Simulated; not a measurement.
## MoSeS monolayer, Janus: optical mode 2 E to A'' single part against strain, fitted and tested on a withheld row

System: MoSeS monolayer, Janus, 1 Mo, 1 S and 1 Se in the cell.

Method: DFT PBEsol, scalar-relativistic, plane waves, PAW; PAW set soft_1. Settings shared by all rows: cutoff 420 eV. The width is clamped, so the contraction across the strain that a free sheet shows is left out. These are harmonic frequencies at zero temperature: anharmonic shifts, linewidths and thermal expansion are left out. The starting cell was built on a prototype and not taken from a measurement. The PAW files were made for PBE; the program adapts parts of them to the functional of the run, but their partial waves stay those of PBE, an approximation that was not tested in this session. Only the zone centre was solved, so an instability at another wavevector cannot show here. In a sheet the LO-TO splitting vanishes at the zone centre, so no such term is missing here.

Optical modes are counted from below at rest and tracked from member to member by their patterns, and modes that stay within 0.3 cm⁻¹ of each other stand once; the cell is clamped and the atoms are relaxed.

Results; the value marked ? is withheld:

| strain (%) | optical mode 2 E to A'' single part (cm⁻¹) |
| --- | --- |
| -3 | 207.28 |
| -2 | 207.25 |
| -1 | 207.16 |
| 0 | 207.01 |
| 1 | 206.79 |
| 2 | 206.52 |
| 3 | ? |
| 4 | 205.79 |
| 5 | 205.34 |

Fit the rows given and predict the optical mode 2 E to A'' single part at strain = 3 %.

**Law.** A mode that keeps its pattern shifts smoothly with strain, linearly at first; a cubic holds the slope and its change. In symbols, ω = c0 + c1 x + c2 x² + c3 x³, x in %, with optical mode 2 E to A'' single part in cm⁻¹.

**Fit.** Least squares on 8 rows gives c0 = 207.007, c1 = -0.18377, c2 = -0.030618 and c3 = 1.3305e-4.

| strain (%) | computed | fit | computed − fit |
| --- | --- | --- | --- |
| -3 | 207.28 | 207.279 | 0.001 |
| -2 | 207.25 | 207.251 | -0.001 |
| -1 | 207.16 | 207.160 | 0.000 |
| 0 | 207.01 | 207.007 | 0.003 |
| 1 | 206.79 | 206.793 | -0.003 |
| 2 | 206.52 | 206.518 | 0.002 |
| 4 | 205.79 | 205.791 | -0.001 |
| 5 | 205.34 | 205.339 | 0.001 |

At zero strain the mode shifts by -0.184 cm⁻¹, or -0.0888 %, for each percent of strain.

**Prediction.** At strain = 3 % the law predicts 206.184 cm⁻¹. The computed value is 206.18 cm⁻¹, within one unit of its last digit of the prediction. The row lies between fitted rows, so this is an interpolation. The miss is of the size of the rounding of the printed values.

Measured cost of this study's runs, whether or not they are used above (PBEsol, MoSeS, 3 atoms, cutoff 420 eV), all on 4 threads of Arm Neoverse V1, shared host:

| run | k-mesh | runs | wall time |
| --- | --- | --- | --- |
| cell relaxation | 9×9×1 | 1 | 19 s |
| cell relaxation | 12×12×1 | 2 | 10 to 17 s each |
| DFPT phonons | 12×12×1 | 9 | 63 s to 1.7 min each |
| relaxation of atoms | 12×12×1 | 8 | 31 to 42 s each |

[Hosts, paths, dates, database ids (printed as entryN), source tags and the programs' standing remarks are cut or masked in the printed files.]
